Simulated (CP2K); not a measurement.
Two runs for the N K edge of ethylamine. Run A: CP2K XAS_TDP, all-electron GAPW, PBEh(45%), aug-cc-pVDZ, TDA, no relativity. Run B differs in one setting.

First lines with a strength over 0.0015. A:

| atom | energy (eV) | states | strength, one atom |
| --- | --- | --- | --- |
| N3 (bonded to C and 2 H) | 397.36 | 1 | 0.0097 |
|  | 398.24 | 1 | 0.0221 |
|  | 398.82 | 1 | 0.0025 |
|  | 399.09 | 1 | 0.0018 |
|  | 399.56 | 1 | 0.0045 |

B:

| atom | energy (eV) | states | strength, one atom |
| --- | --- | --- | --- |
| N3 (bonded to C and 2 H) | 402.97 | 1 | 0.0096 |
|  | 403.86 | 1 | 0.0218 |
|  | 404.43 | 1 | 0.0025 |
|  | 404.71 | 1 | 0.0018 |
|  | 405.18 | 1 | 0.0044 |

Q: Which was it: GW2X switched on, scalar relativity switched on, the basis, the functional?

GW2X switched on. GW2X shifts an atom's lines together and keeps their spacings. Against PBEh(45%) in aug-cc-pVDZ, the leading line moves by +5.61 eV, to 402.97 eV.

Measured cost of this study's runs, whether or not they are used above (CP2K, core-level spectrum, PBEh(45%), all-electron, C2H7N, 10 atoms, basis aug-cc-pVDZ): 2 runs, 12 to 39 s each, on 2 threads of Arm Neoverse V2, shared host.

[Hosts, paths, dates, database ids (printed as entryN), source tags and the programs' standing remarks are cut or masked in the printed files.]
